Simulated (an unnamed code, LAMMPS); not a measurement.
# A ladder of settings on glassy 86SiO2-5SrO-5ZnO-5MgO (mol %) (63 atoms), part 2 of 2

Aim: see how far forces, energy, pressure and gap of glassy 86SiO2-5SrO-5ZnO-5MgO (mol %) (63 atoms) move when the settings change, and what each change costs. A setting counts as converged where the r.m.s. difference of forces stays under 1 % of the r.m.s. force.

unnamed code; Kohn-Sham DFT, PBE, PAW (set soft_2), plane waves.

The cell: 19 Si, 1 Sr, 1 Zn, 1 Mg and 41 O. The quench rate of 50 K/ps is many orders above laboratory rates. The network of bonds at the start is that of the classical potential that made the cell. Only the Γ point is sampled in the main run, in a cell whose shortest periodic width is 10 Å.

So far. Step 11 (Cutoff 500 eV): Forces differ from the reference by 0.77 meV/Å r.m.s., 0.055 % of their size, well within a tolerance of 1 %; the energy by -3.5 meV/atom and the pressure by +0.021 GPa. Step 12 (A changed input): The fault in the input: levels asked of a truncated density matrix (support_functions.accuracy = "low" and support_functions.density_matrix.truncated = {}). The fix is to ask for no levels or populations, or keep the full density matrix.

### Step 14. What the reference run shows

The comparisons rest on this run, so its electronic structure is set out here.

Neighbours are counted within 2.08 Å (O-Si), 2.42 Å (O-Mg), 3.05 Å (O-Sr), 2.20 Å (O-Zn).

Length of the force by element and coordination:

```csv
element,coordination,atoms,mean length of the force (eV/Å),spread,least,most
Mg,all,1,1.98,0,1.98,1.98
O,all,41,2.03,1.04,0.658,4.97
O,2,36,1.94,0.951,0.658,4.39
O,3,5,2.68,1.39,1.17,4.97
Si,all,19,2.57,1.24,0.685,5.54
Sr,all,1,1.79,0,1.79,1.79
Zn,all,1,2.19,0,2.19,2.19
```

Löwdin charges by element and coordination (they lack the spilled electrons, 0.073 e an atom on average):

```csv
element,coordination,atoms,mean charge (e),spread,least,most
Mg,all,1,1.65,0,1.65,1.65
O,all,41,-0.833,0.0757,-1.04,-0.763
O,2,36,-0.827,0.0733,-1.04,-0.763
O,3,5,-0.872,0.0808,-1.03,-0.826
Si,all,19,1.78,0.0295,1.71,1.82
Sr,all,1,1.83,0,1.83,1.83
Zn,all,1,1.52,0,1.52,1.52
```

States in the cell by windows of 1 eV, zero at the Fermi level; the larger projections on atomic orbitals stand beside the total:

```csv
from (eV),to (eV),total,O p,Si p,O s
-18,-17,5.6,0.1,0.7,3.7
-17,-16,10.8,0.1,0.8,5.2
-16,-15,2.0,0.1,0.2,1.1
-15,-12,0.0,0.0,0.0,0.0
-12,-11,0.3,0.2,0.0,0.0
-11,-10,6.1,4.1,0.3,0.2
-10,-9,9.7,6.6,0.6,0.4
-9,-8,12.0,8.6,1.3,0.5
-8,-7,17.7,13.3,3.0,0.3
-7,-6,24.9,18.9,4.4,0.2
-6,-5,17.2,9.8,1.2,0.3
-5,-4,35.2,28.2,2.5,1.2
-4,-3,43.6,39.2,2.0,0.9
-3,-2,42.4,39.5,1.2,0.5
-2,-1,30.6,29.3,0.6,0.2
-1,0,15.2,14.4,0.3,0.1
0,1,1.0,0.9,0.0,0.0
1,2,0.0,0.0,0.0,0.0
2,3,2.0,0.1,0.1,0.3
3,4,2.0,0.2,0.1,0.2
4,5,6.9,0.5,1.4,0.7
```

With fixed occupations the program's Fermi level is the highest filled level; weight inside the gap is the broadening of levels at its edges.

Between -26 and -18 eV lie 70 more states.

The levels nearest the highest filled one (over half full), pooled over k-points and spins:

```csv
level less the highest filled one (eV),occupation
-0.544,2
-0.447,2
-0.439,2
-0.302,2
-0.153,2
0,2
2.63,0
3.70,0
4.38,0
4.81,0
4.85,0
5.02,0
```

ELF in the bc plane at fractional x = 0.824, with atoms of Si and Mg and O within 0.2 Å of it. It is the smooth field of the valence electrons, not physical close to the nuclei.

Ten even steps from '_' (0.00) to '@' (0.85), each cell a mean:
```
________..++##@@@@##==::--====..______....____..--==--
::====..::%%@@%%%%@@**..______________________..::..__
==--==::::@@@@++**@@##--____________________________..
======::::%%@@@@@@@@##::____________....______________
..::..__..**##%%##++::________..--++++++--..__________
________..::::....::::..______--##%%%%%%**--__________
______________--**%%@@##--____++%%@@@@@@##++..________
..__________--%%@@@@@@@@**..__==%%@@@@%%##++::..::----
**--________--%%@@@@@@@@**..__::++**##**==::::++##%%%%
%%==..______..**%%@@@@##--______..----::....==%%@@@@@@
@@==..________..--====::__________..........**@@##++%%
%%==....__________________________..::--::..++@@%%**%%
##::......________........______..::==++==::::**%%@@@@
::....::..________..::....______..--++++==::__..==++++
....::--::______________________..--====--..____..::..
::::==++--..______________________........____::==**++
==::----::__________________________________..==##%%##
++......__________________..__________....__..==##%%%%
==..__________________..====--____..==****==..::++####
..____________....__..==##%%**::__--##@@@@@@**::::==--
__________....::::..--##@@@@@@++..==%%%%**@@%%==....__
..________..::::....++@@@@@@@@##..==%%%%**@@%%--..::::
--..______..........==%%@@@@@@##..::##@@@@%%++..::====
==..______..::--::..::**##%%%%++....--****==....--++++
```
Columns run along b (9.7 Å), rows up along c (9.7 Å). Atoms in or near the plane, at fractional coordinates: Si at (0.77, 0.58), Si at (0.32, 0.04), Si at (0.03, 0.40), Mg at (0.05, 0.88), O at (0.28, 0.89), O at (0.75, 0.11), O at (0.93, 0.54).

Valence density in the bc plane at fractional x = 0.824, with atoms of Si and Mg and O within 0.2 Å of it. It is the smooth field of the valence electrons, not physical close to the nuclei.

Ten steps, logarithmic in the rise over the least value, from '_' (0 e/Å³) to '@' (21 e/Å³), each cell a mean:
```
......____..--====--::....________________________....
==##**::..::++****==::______________________________..
##@@@@==..--++####++::______________________________..
++%%##--..::==**++==..______________________________..
..::::____..::--::::..________________________________
______________........__________..::::::..____________
______________..::----::..______..--==--::..__________
______________::==++++--..______..--==--::....________
..__________..::==++++==::______..::----::......::::..
::____________::--====--..________........__::--++++==
--..____________..::::..____________........::==**##**
--..________________________________........::==**##**
::......____________________________..........::======
..........__________________________........__....::::
..........______________________________________......
::..::....______________________________________..::::
::......______________________________________..::----
::..__________________________________________..::----
..__________________________________............::::::
______________________........____..::======::........
__________............::--==--......==**##**--....____
__________....::....::--++++==::..::==**##**--....____
__________......__..::--==++==::....::====--::......__
__________....::......::::::::..____........____......
```
Columns run along b (9.7 Å), rows up along c (9.7 Å). Atoms in or near the plane, at fractional coordinates: Si at (0.77, 0.58), Si at (0.32, 0.04), Si at (0.03, 0.40), Mg at (0.05, 0.88), O at (0.28, 0.89), O at (0.75, 0.11), O at (0.93, 0.54).

Mean Löwdin charges: Mg +1.65, O -0.83, Si +1.78, Sr +1.83, Zn +1.52 e (they miss 1.3 % of the electrons, so they add up to more than the cell's charge).

### Step 15. Structure statistics

Bonds and neighbours are counted at the geometry of the runs.

Density 2.52 g/cm³, 14.30 Å³ an atom.

g(r), total and by pair (bins of 0.2 Å):

```csv
r (Å),total,O-O,O-Si,O-Mg,O-Sr,O-Zn,Si-Si
1.50,2.08,0.00,5.30,0.00,0.00,0.00,0.00
1.70,3.20,0.00,8.16,0.00,0.00,0.00,0.00
1.90,0.19,0.00,0.00,4.60,0.00,4.60,0.00
2.10,0.12,0.00,0.00,1.85,0.00,3.79,0.00
2.30,0.03,0.00,0.00,0.00,1.55,0.00,0.00
2.50,1.35,3.13,0.00,0.00,1.37,0.00,0.00
2.70,1.55,3.50,0.00,0.00,1.14,1.18,0.26
2.90,0.54,0.81,0.22,0.00,0.00,0.00,0.70
3.10,0.73,0.39,0.10,1.74,0.95,0.00,4.71
3.30,0.76,0.78,0.58,0.00,0.77,0.00,1.49
3.50,0.85,0.86,0.90,0.70,1.43,2.10,0.00
3.70,1.00,0.65,1.57,1.28,0.61,0.65,0.29
3.90,1.25,0.70,2.04,0.56,0.00,2.23,0.38
4.10,1.34,0.65,2.35,0.52,0.50,1.55,0.70
4.30,1.15,0.79,1.40,1.38,1.90,1.90,1.28
4.50,0.84,0.88,0.68,1.74,0.87,0.88,1.18
4.70,1.12,1.27,0.75,1.61,2.00,1.58,1.61
```

Bonds by pair of elements; cutoffs follow the first minimum of g(r), held within bounds set by covalent radii, and pairs that aren't listed don't count as bonded:

```csv
pair A-B,cutoff (Å),bonds,mean length (Å),spread (Å),shortest (Å),B about A,A about B
O-Si,2.08,76,1.62,0.049,1.52,1.85,4
O-Mg,2.42,3,2.03,0.118,1.94,0.073,3
O-Sr,3.05,4,2.67,0.257,2.36,0.098,4
O-Zn,2.2,4,2.05,0.103,1.92,0.098,4
```

How many atoms have how many bonded neighbours:

```csv
element,mean,2,3,4
Mg,3,0,1,0
O,2.12,36,5,0
Si,4,0,0,19
Sr,4,0,0,1
Zn,4,0,0,1
```

Bond angles, per cent of each kind in bins of 5°:

```csv
angle (°),O-Si-O,Si-O-Si
95–100,3.5,0.0
100–105,23.7,0.0
105–110,30.7,0.0
110–115,23.7,0.0
115–120,9.7,0.0
120–125,7.9,2.9
125–130,0.0,5.7
130–135,0.0,5.7
135–140,0.9,8.6
140–145,0.0,2.9
145–150,0.0,17.1
150–155,0.0,8.6
155–160,0.0,17.1
160–165,0.0,14.3
165–170,0.0,5.7
170–175,0.0,11.4
```

Bond angles (no mean is given where the spread exceeds 20°):

```csv
angle,count,mean (°),spread (°)
O-Si-O,114,109,6.6
Si-O-Si,35,152,13.7
Si-O-Sr,6,-,-
O-Sr-O,6,-,-
O-Zn-O,6,108,12.5
```

Oxygen atoms by the number of network formers (Si, P, Ge, B, Al, As, Ga) bound to them:

```csv
network formers bound to O,O atoms,per cent
0,0,0
1,6,14.6
2,35,85.4
```

Network units: each former by its oxygen neighbours and how many of them bridge to another former:

```csv
former,O neighbours,bridging O,atoms
Si,4,3,6
Si,4,4,13
```

Bond length by coordination (bonds to H left out):

```csv
element,coordination,atoms,mean bond length (Å)
O,2,36,1.65
O,3,5,1.96
```

Rings of the network by King's shortest-path rule, up to 12 atoms, one path for each pair of neighbours; H, halogens, alkali and alkaline-earth atoms are left out, and the last column divides by all other atoms, bonded or not:

```csv
ring size (atoms),rings,per network atom
6,1,0.016
8,2,0.033
10,11,0.18
12,10,0.164
```

Counting bonds as in the table, all Mg atoms have 3, 88 % of O atoms have 2, all Si atoms have 4 and all Sr atoms have 4 bonded neighbours. The O-Si-O angle averages 109° with a spread of 7°. Counting bonds to Si alone, not to Zn, 85 % of the oxygens join two of these atoms and 15 % one. The commonest Si unit has 4 oxygens, 4 of them shared with other formers (13 of 19 atoms). Rings of 10 atoms are the most common (46 % of those counted); sizes run from 6 to 12, where the search stops.

A closer look about Sr20, the only Sr atom: 8 atoms, nearest first, numbered in the order of the input, with positions taken from that point.

```csv
atom,x,y,z,distance (Å),bonds,Löwdin charge (e),Fx,Fy,Fz (eV/Å)
Sr20,0.00,0.00,0.00,0.00,4,1.83,-1.62,0.61,-0.45
O26,-1.98,0.16,-1.27,2.36,2,-1.03,2.16,-0.55,1.41
O38,-0.56,-0.70,2.34,2.51,3,-1.03,0.69,-1.53,-4.68
O46,2.59,-0.78,-0.60,2.78,3,-0.84,-3.14,-1.39,0.77
O37,0.87,-2.16,-1.93,3.03,3,-0.83,0.93,1.39,1.45
O35,-1.20,3.12,0.49,3.37,2,-0.79,0.61,-0.24,1.36
O44,-3.02,1.14,1.27,3.46,2,-0.80,1.45,-0.65,-0.79
O52,2.99,1.82,-0.59,3.54,2,-0.80,-0.72,-0.46,0.26
```

The column of bonds counts only the pairs O-Si within 2.08 Å, O-Mg within 2.42 Å, O-Sr within 3.05 Å, O-Zn within 2.20 Å; other neighbours, such as metal atoms beside each other in a compound, aren't counted, and periodic images can show an atom twice.

### Step 16. Results

```yaml
free_energy_per_atom: -701.4585 eV/atom
pressure: 4.337 GPa
r_m_s_force_component: 1.418 eV/Å
spacing_of_highest_filled_and_lowest_empty_level: 2.631 eV
wall_time_of_the_9_dft_runs: 8.1 min
```

Tightening the reference moves its forces by 0.055 % with a cutoff of 500 eV and 0.63 % with the k-mesh 2×2×2, within the tolerance. Of the other numerical variants, support functions medium (0.052 %) and support functions low (0.054 %) stay within 1 % of the reference; cutoff 200 eV (24 %) lies over 1 %. Among the changes of functional, dispersion, potentials or spin set against this reference, functional HSE06 moves the forces most, by 157 meV/Å r.m.s. (11 %). At 63 atoms the fastest of the runs at a preset level, support functions low, takes roughly 12 times the time of plane waves (whose run also made extra analyses, so the like-for-like ratio is larger), in 14 SCF cycles against 9. Differences between support functions and plane waves include what basis error the plane-wave run still has. The gap changes by +1.52 eV with HSE06.

Filled and empty levels are parted by 2.63 eV (at Γ alone); a semilocal functional tends to put such gaps too low. In a disordered cell it changes from sample to sample, and tail or defect levels can set it. Counting bonds as in the table, all Mg atoms have 3, 88 % of O atoms have 2, all Si atoms have 4 and all Sr atoms have 4 bonded neighbours.

**Limits.** The force components of 1.4 eV/Å r.m.s. reflect the temperature of the frame as well as the gap between the generating potential and DFT. The stress is far from hydrostatic: its diagonal is 3.5, 3.0, 6.6 GPa, compression counted positive. The pressure of 4.3 GPa is that of one thermal frame, in which the classical model's bond lengths enter as well as the volume, without the kinetic term.

Measured cost of this study's runs, whether or not they are used above (SrMgZnSi19O41, 63 atoms), on shared hosts:

| program | run | level | k-mesh | cutoff | hardware | runs | wall time |
| --- | --- | --- | --- | --- | --- | --- | --- |
| unnamed code | SCF and DOS | PBE | 1×1×1 | 420 eV | 4 threads of Arm Neoverse V2 | 1 | 7.5 s |
| unnamed code | SCF and DOS (altered settings) | PBE | 1×1×1 | 200 eV | 4 threads of Arm Neoverse V2 | 1 | 3.3 s |
| unnamed code | SCF and DOS | PBE | 2×2×2 | 420 eV | 4 threads of Arm Neoverse V2 | 1 | 57 s |
| unnamed code | SCF and DOS | HSE06 | 1×1×1 | 420 eV | 4 threads of Arm Neoverse V2 | 2 | 90 s each |
| unnamed code | SCF and DOS | PBE, medium-accuracy support functions | 1×1×1 | 464 eV | 4 threads of Arm Neoverse V2 | 1 | 1.8 min |
| unnamed code | SCF and DOS | PBE, low-accuracy support functions | 1×1×1 | 420 eV | 4 threads of Arm Neoverse V2 | 1 | 91 s |
| unnamed code | SCF and DOS | PBE | 1×1×1 | 930 eV | 4 threads of Arm Neoverse V2 | 1 | 28 s |
| unnamed code | SCF and DOS | PBE | 1×1×1 | 500 eV | 4 threads of Arm Neoverse V2 | 1 | 9 s |
| unnamed code | SCF (ended with an error) | PBE, low-accuracy support functions | – | – | 4 threads of Arm Neoverse V2 | 1 | 0.02 s |

[Logs are printed without paths, hosts, clocks, repeated set-up lines and the standing remarks that a program may print on its own settings, such as how far it seeks lower states.]

[Hosts, paths, dates, database ids (printed as entryN), source tags and the programs' standing remarks are cut or masked in the printed files.]
